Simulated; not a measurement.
**Phonon-limited resistivity of ZnSiMo in the AlB2 type**

Aim: how strongly do electrons couple to phonons in ZnSiMo in the AlB2 type, and what resistivity does that give?

Method: DFT PBE, scalar-relativistic, plane waves, PAW; PAW set soft_1.

The structure was built from a prototype and need not be the compound's stable phase.

## 1. Set-up

It takes space group P-6m2 (No. 187, hexagonal). The conventional cell has a = 3.822 Å, b = 3.822 Å, c = 4.013 Å, α = 90.00°, β = 90.00°, γ = 120.00°. Mo has 6 Si at 2.98 Å and 6 Zn at 2.98 Å nearest. Nearest to Si lie 3 Zn at 2.21 Å and 6 Mo at 2.98 Å. Nearest to Zn lie 3 Si at 2.21 Å and 6 Mo at 2.98 Å. Farther neighbours are not listed.

## 2. Rough relaxation

Large forces or a large pressure at the start call for a first relaxation with loose thresholds.

File input.yaml:

```yaml
crystal:
  lattice:
    - [3.82164, 0.0, 0.0]
    - [-1.91082, 3.30964, 0.0]
    - [0.0, 0.0, 4.01272]
  atoms:
    - { symbol: Mo, position: [0.0, 0.0, 0.0] }
    - { symbol: Si, position: [0.33333333, 0.66666667, 0.5] }
    - { symbol: Zn, position: [0.66666667, 0.33333333, 0.5] }
kpoints:
  mp_grid: { grid: [6, 6, 6] }
hamiltonian:
  xc: pbe
  pseudopotentials: { kind: paw, paw: { folder: soft_1 } }
scf:
  occupations: { method: gaussian, width: 0.1 }
output:
  forces: true
  stress: true
  eigenvalues: true
relax:
  adjacent_minimum: "off"
  f_tol: 0.05
  max_steps: 80
  cell: { stress_tol: 0.5 }
```

Command:

```sh
dft run input.yaml --threads 4 --pin off --max-ram 12288MiB --backend cpu --events-out ev --progress --plain --runs-dir out
```

Numbers of over 12 decimals in the logs are rounded to 6 here.

Output:

```text
The last accepted step is kept in <dir> (removed where the run ends without a failure and the disk answers)
Engine: dft, aarch64-unknown-linux-gnu
Pseudopotentials: kind: paw
Pseudopotential: Mo, paw, valence charge 14, recommended cutoff 420 eV (normal), soft_1/Mo.paw
Pseudopotential: Si, paw, valence charge 4, recommended cutoff 420 eV (normal), soft_1/Si.paw
Pseudopotential: Zn, paw, valence charge 12, recommended cutoff 420 eV (normal), soft_1/Zn.paw
Functional definition: PBE
  parameter kappa = 0.804
  parameter beta = 0.066725
  exchange = pbe_x(kappa = kappa, mu = beta*pi^2/3)
  correlation = pbe_c(beta = beta)
Crystal: 3 atoms, lattice volume = 50.754 Å³
Basis set: ecut = 420 eV, 985 PW (Γ), exchange–correlation on 54×54×54 points (8 copies of the dense FFT grid, shifted against one another)
Bands: 19, of which v1, the nominal top of the filled ones, is band 15 counted from 1 (14 counted from 0)
Symmetry: 12 space group operations
Space group: P-6m2 (ITA 187), of the structure as read, at distance tolerance 3.7e-5 Å
k-points: 28 of 216 (time reversal used)
Non-local potential: Mo, projectors of the file, l = 0: 3, l = 1: 2, l = 2: 2, l = 3: 1
Non-local potential: Si, projectors of the file, l = 0: 2, l = 1: 2, l = 2: 1
Non-local potential: Zn, projectors of the file, l = 0: 2, l = 1: 2, l = 2: 3, l = 3: 1
PAW form: soft (Blöchl's): semilocal exchange-correlation on the pseudo side does not see the compensation charge
PAW one-centre angular grid: Mo, 590 points (default); XC on 64 Gauss nodes
PAW one-centre angular grid: Si, 110 points (default); XC on 64 Gauss nodes
PAW one-centre angular grid: Zn, 590 points (default); XC on 64 Gauss nodes
Initial density: superposition of atomic densities (chi_scale 0.1, normalization cell, long waves kept (reshape's long-wave potential 0.00 eV rms))
Initial wavefunctions: pseudopotential atomic-orbital guess
Functional: x = pbe(κ = 0.804, μ = 0.219515), c = pbe(β = 0.066725)
SCF iter   1: F=—  HF=-8911.391096 eV  |F-HF|=—  |Δ(HF+E_count)|=         —  Δρ=1.14e-1  dr2=1.46e1  ethr=3.10e-3  ⟨swp⟩=6.1  Hψ=3009  notcnv=0
preconditioner: auto → Kerker (q_TF=auto, 2.499 Å⁻¹)  [metal: Δε(μ)=0.096 eV  Ē_g=8.573 eV  σ=0.100 eV  W_gap=0.48  n_scr=20 (ndim 8)  ℏωp=24.4 eV  f_vac=0.000  D(μ)=1.90/eV (n_scr^D=20)]
SCF iter   2: F=—  HF=-8908.695055 eV  |F-HF|=—  |Δ(HF+E_count)|=    2.70e0  Δρ=2.36e-2  dr2=2.89e-1  ethr=3.10e-3  ⟨swp⟩=3.0  Hψ=1349  notcnv=0  defer=2
SCF iter   3: F=—  HF=-8908.680291 eV  |F-HF|=—  |Δ(HF+E_count)|=   1.48e-2  Δρ=1.20e-2  dr2=4.17e-2  ethr=9.62e-4  ⟨swp⟩=2.6  Hψ=1082  notcnv=0
SCF iter   4: F=—  HF=-8908.695821 eV  |F-HF|=—  |Δ(HF+E_count)|=   1.55e-2  Δρ=1.07e-2  dr2=3.36e-2  ethr=1.39e-4  ⟨swp⟩=2.1  Hψ=990  notcnv=0
SCF iter   5: F=—  HF=-8908.683202 eV  |F-HF|=—  |Δ(HF+E_count)|=   1.26e-2  Δρ=1.75e-3  dr2=1.48e-3  ethr=1.12e-4  ⟨swp⟩=2.0  Hψ=1125  notcnv=0
SCF iter   6: F=—  HF=-8908.683368 eV  |F-HF|=—  |Δ(HF+E_count)|=   1.66e-4  Δρ=8.17e-4  dr2=4.59e-4  ethr=4.93e-6  ⟨swp⟩=2.0  Hψ=958  notcnv=0
SCF iter   7: F=—  HF=-8908.683290 eV  |F-HF|=—  |Δ(HF+E_count)|=   7.80e-5  Δρ=1.98e-4  dr2=2.57e-5  ethr=1.53e-6  ⟨swp⟩=2.4  Hψ=769  notcnv=0
SCF iter   8: F=—  HF=-8908.683310 eV  |F-HF|=—  |Δ(HF+E_count)|=   1.99e-5  Δρ=3.31e-5  dr2=8.92e-7  ethr=8.57e-8  ⟨swp⟩=2.4  Hψ=814  notcnv=0
SCF iter   9: F=—  HF=-8908.683310 eV  |F-HF|=—  |Δ(HF+E_count)|=   9.03e-8  Δρ=1.41e-5  dr2=1.06e-7  ethr=3.33e-10  ⟨swp⟩=6.0  Hψ=2513  notcnv=0
SCF iter  10: F=-8908.683310 eV  HF=-8908.683310 eV  |F-HF|=3.59e-9  |Δ(HF+E_count)|=   2.03e-8  Δρ=4.82e-6  dr2=8.88e-9  ethr=3.33e-10  ⟨swp⟩=4.1  Hψ=1813  notcnv=0
SCF 1 converged in 10 iterations: F = -8908.683310 eV  dr2 = 8.88e-9
  greatest PAW one-centre occupation: 0.999 electrons in one spin orbital (limit 2), on the Mo atom at site 0 (counted from 0), in its partial waves of l = 0
relax step   1: F+E_penalty+E_count = -8908.68331006 eV  Δ(F+E_penalty+E_count) = +0.000e0 eV  max|allowed force component| = 8.327e-17 eV/Å  Δτ_max = 0.0000 Å  P = -9.182 GPa  Ω = 50.754 Å³  (10 SCF iters, dr2 threshold 1.00e-7 eV, accepted)
Crystal: 3 atoms, lattice volume = 48.412 Å³
Basis set: ecut = 420 eV, 913 PW (Γ), exchange–correlation on 54×54×54 points (8 copies of the dense FFT grid, shifted against one another)
Initial density: handed on by an earlier stage of this run
Initial wavefunctions: those handed on with the density
iter 1 solved again at ethr=3.98e-5 eV; its pass at ethr=3.10e-3 eV (dr2=1.19e-2 eV) is discarded
SCF iter   1: F=—  HF=-8909.101672 eV  |F-HF|=—  |Δ(HF+E_count)|=         —  Δρ=5.70e-3  dr2=1.14e-2  ethr=3.98e-5  ⟨swp⟩=1.8  Hψ=3475  notcnv=0
preconditioner: auto → Kerker (q_TF=auto, 2.519 Å⁻¹)  [metal: Δε(μ)=0.054 eV  Ē_g=7.780 eV  σ=0.100 eV  W_gap=0.29  n_scr=20 (ndim 8)  ℏωp=25.0 eV  f_vac=0.000  D(μ)=2.27/eV (n_scr^D=20)]
SCF iter   2: F=—  HF=-8909.099690 eV  |F-HF|=—  |Δ(HF+E_count)|=   1.98e-3  Δρ=2.73e-3  dr2=2.04e-3  ethr=3.79e-5  ⟨swp⟩=2.4  Hψ=852  notcnv=0
SCF iter   3: F=—  HF=-8909.099629 eV  |F-HF|=—  |Δ(HF+E_count)|=   6.03e-5  Δρ=1.09e-3  dr2=4.32e-4  ethr=6.81e-6  ⟨swp⟩=2.0  Hψ=677  notcnv=0
SCF iter   4: F=—  HF=-8909.099589 eV  |F-HF|=—  |Δ(HF+E_count)|=   4.02e-5  Δρ=7.73e-4  dr2=1.38e-4  ethr=1.44e-6  ⟨swp⟩=2.1  Hψ=807  notcnv=0
SCF iter   5: F=—  HF=-8909.099544 eV  |F-HF|=—  |Δ(HF+E_count)|=   4.55e-5  Δρ=1.85e-4  dr2=9.46e-6  ethr=4.60e-7  ⟨swp⟩=2.2  Hψ=784  notcnv=0
SCF iter   6: F=—  HF=-8909.099544 eV  |F-HF|=—  |Δ(HF+E_count)|=   5.60e-7  Δρ=4.13e-5  dr2=6.35e-7  ethr=3.15e-8  ⟨swp⟩=2.4  Hψ=865  notcnv=0
SCF iter   7: F=-8909.099544 eV  HF=-8909.099544 eV  |F-HF|=2.65e-8  |Δ(HF+E_count)|=   3.71e-8  Δρ=1.74e-5  dr2=1.01e-7  ethr=1.00e-9  ⟨swp⟩=5.8  Hψ=2399  notcnv=0
SCF 2 converged in 7 iterations: F = -8909.099544 eV  dr2 = 1.01e-7
relax step   2: F+E_penalty+E_count = -8909.09954416 eV  Δ(F+E_penalty+E_count) = -4.162e-1 eV  max|allowed force component| = 8.943e-17 eV/Å  Δτ_max = 0.0000 Å  P = -6.700 GPa  Ω = 48.412 Å³  energy of the carried Pulay correction = +5.419e-4 eV  (7 SCF iters, dr2 threshold 3.00e-7 eV, accepted)
Crystal: 3 atoms, lattice volume = 46.589 Å³
Basis set: ecut = 420 eV, 901 PW (Γ), exchange–correlation on 54×54×54 points (8 copies of the dense FFT grid, shifted against one another)
iter 1 solved again at ethr=5.86e-5 eV; its pass at ethr=3.10e-3 eV (dr2=1.76e-2 eV) is discarded
SCF iter   1: F=—  HF=-8909.481718 eV  |F-HF|=—  |Δ(HF+E_count)|=         —  Δρ=7.28e-3  dr2=1.74e-2  ethr=5.86e-5  ⟨swp⟩=1.0  Hψ=3763  notcnv=0
[...]
SCF iter   5: F=—  HF=-8909.478874 eV  |F-HF|=—  |Δ(HF+E_count)|=   1.67e-5  Δρ=8.25e-5  dr2=1.39e-6  ethr=7.06e-8  ⟨swp⟩=2.5  Hψ=914  notcnv=0
SCF iter   6: F=-8909.478873 eV  HF=-8909.478873 eV  |F-HF|=5.85e-8  |Δ(HF+E_count)|=   4.17e-7  Δρ=1.58e-5  dr2=5.48e-8  ethr=1.00e-9  ⟨swp⟩=7.4  Hψ=2834  notcnv=0
SCF 3 converged in 6 iterations: F = -8909.478873 eV  dr2 = 5.48e-8
relax step   3: F+E_penalty+E_count = -8909.47887315 eV  Δ(F+E_penalty+E_count) = -3.793e-1 eV  max|allowed force component| = 9.869e-17 eV/Å  Δτ_max = 0.0000 Å  P = -4.790 GPa  Ω = 46.589 Å³  energy of the carried Pulay correction = +9.813e-4 eV  (6 SCF iters, dr2 threshold 3.00e-7 eV, accepted)
[... from here on, the SCF cycles and remarks between the steps are left out ...]
relax step   4: F+E_penalty+E_count = -8909.83125825 eV  Δ(F+E_penalty+E_count) = -3.524e-1 eV  max|allowed force component| = 2.097e-16 eV/Å  Δτ_max = 0.0000 Å  P = -2.886 GPa  Ω = 44.912 Å³  energy of the carried Pulay correction = +1.400e-3 eV  (6 SCF iters, dr2 threshold 3.00e-7 eV, accepted)
relax step   5: F+E_penalty+E_count = -8910.09487421 eV  Δ(F+E_penalty+E_count) = -2.636e-1 eV  max|allowed force component| = 1.511e-16 eV/Å  Δτ_max = 0.0000 Å  P = -0.726 GPa  Ω = 43.471 Å³  energy of the carried Pulay correction = +1.771e-3 eV  (6 SCF iters, dr2 threshold 3.00e-7 eV, accepted)
relax step   6: F+E_penalty+E_count = -8910.32383337 eV  Δ(F+E_penalty+E_count) = -2.290e-1 eV  max|allowed force component| = 6.785e-17 eV/Å  Δτ_max = 0.0000 Å  P = +0.289 GPa  Ω = 42.455 Å³  energy of the carried Pulay correction = +2.039e-3 eV  (7 SCF iters, dr2 threshold 3.00e-7 eV, accepted)
relax step   7: F+E_penalty+E_count = -8910.53587050 eV  Δ(F+E_penalty+E_count) = -2.120e-1 eV  max|allowed force component| = 4.934e-17 eV/Å  Δτ_max = 0.0000 Å  P = +2.290 GPa  Ω = 41.445 Å³  energy of the carried Pulay correction = +2.312e-3 eV  (6 SCF iters, dr2 threshold 3.00e-7 eV, accepted)
relax step   8: F+E_penalty+E_count = -8910.63964161 eV  Δ(F+E_penalty+E_count) = -1.038e-1 eV  max|allowed force component| = 7.903e-18 eV/Å  Δτ_max = 0.0000 Å  P = +7.027 GPa  Ω = 40.461 Å³  energy of the carried Pulay correction = +2.582e-3 eV  (6 SCF iters, dr2 threshold 3.00e-7 eV, accepted)
relax step   9: F+E_penalty+E_count = -8910.60423442 eV  Δ(F+E_penalty+E_count) = +3.541e-2 eV  max|allowed force component| = 6.476e-17 eV/Å  Δτ_max = 0.0000 Å  P = -8.530 GPa  Ω = 44.445 Å³  energy of the carried Pulay correction = +1.506e-3 eV  (7 SCF iters, dr2 threshold 3.00e-7 eV, rejected (line search))
relax step  10: F+E_penalty+E_count = -8910.67146821 eV  Δ(F+E_penalty+E_count) = -3.183e-2 eV  max|allowed force component| = 3.624e-17 eV/Å  Δτ_max = 0.0000 Å  P = -0.703 GPa  Ω = 42.203 Å³  energy of the carried Pulay correction = +2.100e-3 eV  (8 SCF iters, accepted)
relax step  11: F+E_penalty+E_count = -8910.67202249 eV  Δ(F+E_penalty+E_count) = -5.543e-4 eV  max|allowed force component| = 1.449e-16 eV/Å  Δτ_max = 0.0000 Å  P = -0.059 GPa  Ω = 42.032 Å³  energy of the carried Pulay correction = +2.147e-3 eV  (6 SCF iters, dr2 threshold 3.00e-7 eV, accepted)
Basis set: ecut = 420 eV, 795 PW (Γ), exchange–correlation on 60×60×36 points (8 copies of the dense FFT grid, shifted against one another)
Initial wavefunctions: pseudopotential atomic-orbital guess (no wavefunctions were taken with the density)
iter 1 solved again at ethr=4.45e-7 eV; its pass at ethr=3.10e-3 eV (dr2=1.33e-4 eV) is discarded
SCF iter   1: F=—  HF=-8910.673034 eV  |F-HF|=—  |Δ(HF+E_count)|=         —  Δρ=1.55e-3  dr2=3.68e-5  ethr=4.45e-7  ⟨swp⟩=2.8  Hψ=4058  notcnv=0
preconditioner: auto → none  [metal: Δε(μ)=0.090 eV  Ē_g=8.261 eV  σ=0.100 eV  W_gap=0.47  n_scr=8 (ndim 8)  ℏωp=26.9 eV  f_vac=0.000  D(μ)=1.99/eV (n_scr^D=20)]
SCF iter   2: F=—  HF=-8910.674059 eV  |F-HF|=—  |Δ(HF+E_count)|=   1.02e-3  Δρ=8.45e-4  dr2=2.96e-5  ethr=1.23e-7  ⟨swp⟩=2.1  Hψ=739  notcnv=0
SCF iter   3: F=—  HF=-8910.674372 eV  |F-HF|=—  |Δ(HF+E_count)|=   3.14e-4  Δρ=2.97e-4  dr2=1.90e-5  ethr=9.85e-8  ⟨swp⟩=2.0  Hψ=801  notcnv=0
SCF iter   4: F=—  HF=-8910.674368 eV  |F-HF|=—  |Δ(HF+E_count)|=   4.46e-6  Δρ=2.32e-5  dr2=3.17e-8  ethr=6.32e-8  ⟨swp⟩=2.0  Hψ=760  notcnv=0
SCF iter   5: F=—  HF=-8910.674367 eV  |F-HF|=—  |Δ(HF+E_count)|=   1.48e-6  Δρ=6.51e-6  dr2=3.72e-9  ethr=1.06e-10  ⟨swp⟩=2.1  Hψ=830  notcnv=0
SCF iter   6: F=-8910.674367 eV  HF=-8910.674367 eV  |F-HF|=7.09e-11  |Δ(HF+E_count)|=   1.77e-8  Δρ=5.85e-7  dr2=6.27e-11  ethr=1.00e-11  ⟨swp⟩=4.7  Hψ=2010  notcnv=0
SCF 12 converged in 6 iterations: F = -8910.674367 eV  dr2 = 6.27e-11
relax step  12: F+E_penalty+E_count = -8910.67436654 eV  Δ(F+E_penalty+E_count) = -2.344e-3 eV  max|allowed force component| = 1.473e-16 eV/Å  Δτ_max = 0.0000 Å  P = +0.140 GPa  Ω = 42.032 Å³  stress off target by 1.89e-1 GPa  SCF on the basis re-selected at this cell (its energy is not comparable with the rows above)  (6 SCF iters)
basis re-selected at this cell: Δ(F+E_penalty+E_count) = -2.344e-3 eV, ΔP = +0.199 GPa vs the last step (what re-selecting the basis moved, of the pressure what is left beyond the Pulay correction that the steps carried, after the strain that the cell walked since its last selection, with what the two solves' SCF thresholds leave and, on support functions, any second-order correction that the steps lacked; it is no measure of the basis error at this ecutwfc). The dense FFT grid was sized anew with the basis: this SCF ran on 30×30×18 points, the steps before it on 27×27×27, so part of this shift can come from that change (see relax.cell in the input reference). [rest of the remark cut]
SCF converged after 6 iterations
Free energy (F): -8910.674367 eV
Harris-Foulkes:  -8910.674367 eV  (|F-HF|=7.09e-11)
Internal energy: -8910.664412 eV  (E = F + TS)
E sigma→0 (E₀):  -8910.669389 eV
Entropy (-TS):   -0.009954 eV (-3.318 meV/atom)
Fermi energy:    15.919284 eV
--- Per-component energies (eV) ---
  E_band       = 11.871046
  E_kinetic    = 615.071667
  E_local      = -2831.480188  (includes V_loc(G=0)·N_el)
  E_nonlocal   = 986.921770
  E_hartree    = 1070.425453
  E_xc         = -313.248034
  E_vxc        = -321.543334  (∫ρ·V_xc dr)
  E_paw        = -5619.032467  (= ΣΔE_a)
  E_vpaw       = -577.949449  (= ΣTr[D̂ρ^β])
  E_aug_tail   = -0.000162  (compensation charges beyond the density's cutoff)
  E_ewald      = -2819.322450
  E_smearing   = -0.009954  (= −TS)
  E_closure    = 0.000000  (closes the sum)
  Σ components = -8910.674367   (vs F -8910.674367, Δ=0.00e0)
--- Forces (eV/Å), atoms counted from 1 ---
  atom   1  Mo    -0.00000000     0.00000000     0.00000000
  atom   2  Si    -0.00000000     0.00000000    -0.00000000
  atom   3  Zn     0.00000000     0.00000000     0.00000000
  max |Σ_I F_I| component: 2.80e-16 eV/Å
--- Stress (GPa, compression-positive) ---
        0.188646      -0.000000       0.000000
       -0.000000       0.188646      -0.000000
        0.000000      -0.000000       0.042104
  P = ⅓ Tr σ = 0.1398 GPa (1.398 kbar)
--- Band table (eV; the first three rows and the last of 28) ---
  k-point 0: bands = [... 11 lower, 11.1876, 12.0445, 14.1240, 17.0326, 17.0326, 17.5970, 17.5970, 20.2343]
  k-point 1: bands = [... 11 lower, 11.7692, 13.0670, 14.6019, 14.9517, 14.9517, 19.0322, 19.5609, 19.5609]
  k-point 2: bands = [... 11 lower, 13.1191, 13.1191, 13.4002, 13.4002, 15.9630, 18.3188, 18.4166, 18.4166]
  k-point 27: bands = [... 11 lower, 11.1423, 13.3947, 13.7814, 15.8613, 16.3057, 16.8542, 17.2229, 17.8840]
--- Relaxed structure (11 steps of the walk, 10 accepted, 1 SCFs on fresh bases) ---
  F+E_penalty+E_count = -8910.67436654 eV   max|allowed force component| = 1.473e-16 eV/Å   (the final SCF, on the basis selected at the relaxed cell)
  cell:  # Å, volume = 42.0317 Å³
    - [4.285640, 0, 0.0]
    - [-2.142820, 3.711473, 0.0]
    - [0.0, 0.0, 2.642499]
  atoms:
    - { symbol: Mo, position: [0, 0, 0.0] }
    - { symbol: Si, position: [0.333333, 0.666667, 0.500000] }
    - { symbol: Zn, position: [0.666667, 0.333333, 0.500000] }
```

Wall time 13 s (4 threads of Arm Neoverse V2, shared host); peak memory 0.27 GiB.

Step by step:

| step | energy less that of the first step (eV) | largest force component (eV/Å) | pressure (GPa) | volume (Å³) |
| --- | --- | --- | --- | --- |
| 1 | 0.0000 | 0.0000 | -9.18 | 50.75 |
| 2 | -0.4162 | 0.0000 | -6.70 | 48.41 |
| 3 | -0.7956 | 0.0000 | -4.79 | 46.59 |
| 4 | -1.1479 | 0.0000 | -2.89 | 44.91 |
| 5 | -1.4116 | 0.0000 | -0.73 | 43.47 |
| 6 | -1.6405 | 0.0000 | 0.29 | 42.46 |
| 7 | -1.8526 | 0.0000 | 2.29 | 41.44 |
| 8 | -1.9563 | 0.0000 | 7.03 | 40.46 |
| 9 | -1.9209 | 0.0000 | -8.53 | 44.44 |
| 10 | -1.9882 | 0.0000 | -0.70 | 42.20 |
| 11 | -1.9887 | 0.0000 | -0.06 | 42.03 |
| 12* | -1.9911 | 0.0000 | 0.14 | 42.03 |

Relaxation steps marked * repeat the geometry before them on a plane-wave basis chosen anew for their cell, so energy and pressure can jump there. Relaxation step 9 was tried and not accepted.

Forces are held to the 12 operations that the run works with; a distortion that breaks them can't arise in this run.

| cell as run | before | after | change |
| --- | --- | --- | --- |
| a (Å) | 3.822 | 4.286 | +12.1 % |
| b (Å) | 3.822 | 4.286 | +12.1 % |
| c (Å) | 4.013 | 2.642 | -34.1 % |
| volume (Å³/atom) | 16.92 | 14.01 | -17.2 % |

The relaxed structure:

```xyz
3
Lattice="4.2856 0.0000 0.0000 -2.1428 3.7115 0.0000 0.0000 0.0000 2.6425" Properties=species:S:1:pos:R:3 pbc="T T T"
Mo    0.0000    0.0000    0.0000
Si    0.0000    2.4743    1.3212
Zn    2.1428    1.2372    1.3212
```

Numbers from this step:

```yaml
pressure: 0.1398 GPa
volume_per_atom: 14.01 Å³/atom
metallic_on_mesh: yes
gap_on_the_k_mesh: 0 eV
```

The largest force is now zero by symmetry and the largest stress component 0.19 GPa.

## 3. Relaxation

The structure is brought to rest under this functional.

input.yaml, the sections that differ from step 2:

```yaml
crystal:
  lattice:
    - [4.2856403196, 0.0, 0.0]
    - [-2.1428201598, 3.7114733882, 0.0]
    - [0.0, 0.0, 2.6424993184]
  atoms:
    - { symbol: Mo, position: [0.0, 0.0, 0.0] }
    - { symbol: Si, position: [0.3333333333, 0.6666666667, 0.5] }
    - { symbol: Zn, position: [0.6666666667, 0.3333333333, 0.5] }
kpoints:
  mp_grid: { grid: [9, 9, 12] }
relax:
  adjacent_minimum: "off"
  f_tol: 0.005
  max_steps: 80
  cell: { stress_tol: 0.05 }
# hamiltonian, scf, output: as in step 2
```

Output:

```text
[the first part of the log is left out]
  E_vxc        = -321.504405  (∫ρ·V_xc dr)
  E_paw        = -5619.028200  (= ΣΔE_a)
  E_vpaw       = -577.922570  (= ΣTr[D̂ρ^β])
  E_aug_tail   = -0.000163  (compensation charges beyond the density's cutoff)
  E_ewald      = -2818.814514
  E_smearing   = -0.008972  (= −TS)
  E_closure    = 0.000000  (closes the sum)
  Σ components = -8910.692855   (vs F -8910.692855, Δ=0.00e0)
[...]
--- Stress (GPa, compression-positive) ---
       -0.033972       0.000000       0.000000
        0.000000      -0.033972      -0.000000
        0.000000      -0.000000       0.002817
  P = ⅓ Tr σ = -0.0217 GPa (-0.217 kbar)
--- Band table (eV; the first three rows and the last of 84) ---
[...]
--- Relaxed structure (3 steps of the walk, 3 accepted, 1 SCFs on fresh bases) ---
[...]
cell:  # Å, volume = 42.0608 Å³
    - [4.285346, 0.0, 0.0]
    - [-2.142673, 3.711218, 0.0]
    - [0.0, 0.0, 2.644695]
  atoms:
    - { symbol: Mo, position: [0, 0, 0.0] }
    - { symbol: Si, position: [0.333333, 0.666667, 0.500000] }
    - { symbol: Zn, position: [0.666667, 0.333333, 0.500000] }
```

The job ended after 8.9 s (4 threads; peak memory 0.35 GiB; 34 s of CPU time).

Little changed from the start: no atom moved by 0.005 Å and no cell edge by 0.1 %.

This step gave:

| Item | Value |
| --- | --- |
| pressure | -0.02171 GPa |
| volume per atom | 14.02 Å³/atom |

The largest force is now zero by symmetry and the largest stress component 0.034 GPa.

## 4. Relaxing tightly for phonons

No force is left; the cell is relaxed once more with another smearing and tight thresholds.

input.yaml, the sections that differ from step 3:

```yaml
crystal:
  lattice:
    - [4.2853458566, 0.0, 0.0]
    - [-2.1426729283, 3.7112183759, 0.0]
    - [0.0, 0.0, 2.6446951276]
  atoms:
    - { symbol: Mo, position: [0.0, 0.0, 0.0] }
    - { symbol: Si, position: [0.3333333333, 0.6666666667, 0.5] }
    - { symbol: Zn, position: [0.6666666667, 0.3333333333, 0.5] }
scf:
  occupations: { method: methfessel_paxton, width: 0.2 }
relax:
  adjacent_minimum: "off"
  f_tol: 0.001
  max_steps: 60
  cell: { stress_tol: 0.01 }
# kpoints, hamiltonian, output: as in step 3
```

Output:

```text
[the first part of the log is left out]
  E_vxc        = -321.511381  (∫ρ·V_xc dr)
  E_paw        = -5619.023375  (= ΣΔE_a)
  E_vpaw       = -577.915556  (= ΣTr[D̂ρ^β])
  E_aug_tail   = -0.000163  (compensation charges beyond the density's cutoff)
  E_ewald      = -2818.806231
  E_smearing   = -0.002177  (= −TS)
  E_closure    = -0.000000  (closes the sum)
  Σ components = -8910.689238   (vs F -8910.689238, Δ=0.00e0)
[...]
--- Stress (GPa, compression-positive) ---
       -0.000624      -0.000000       0.000000
       -0.000000      -0.000624       0.000000
        0.000000       0.000000      -0.000445
  P = ⅓ Tr σ = -0.0006 GPa (-0.006 kbar)
--- Band table (eV; the first three rows and the last of 84) ---
[...]
--- Relaxed structure (3 steps of the walk, 3 accepted, 1 SCFs on fresh bases) ---
[...]
cell:  # Å, volume = 42.0567 Å³
    - [4.286108, 0, 0.0]
    - [-2.143054, 3.711878, 0.0]
    - [0.0, 0.0, 2.643495]
  atoms:
    - { symbol: Mo, position: [0, 0, 0.0] }
    - { symbol: Si, position: [0.333333, 0.666667, 0.5] }
    - { symbol: Zn, position: [0.666667, 0.333333, 0.5] }
```

Wall time 8 s (4 threads); peak memory 0.36 GiB; 29 s of CPU time.

Little changed from the start: no atom moved by 0.005 Å and no cell edge by 0.1 %.

This step gave:

```
pressure : -5.64e-4 GPa
```

The largest force is now zero by symmetry and the largest stress component 6.2e-4 GPa, small enough for phonons.

(Continued in part 2 of 4.)

[Logs are printed without paths, hosts, clocks, repeated set-up lines and the standing remarks that a program may print on its own settings, such as how far it seeks lower states.]

[Hosts, paths, dates, database ids (printed as entryN), source tags and the programs' standing remarks are cut or masked in the printed files.]
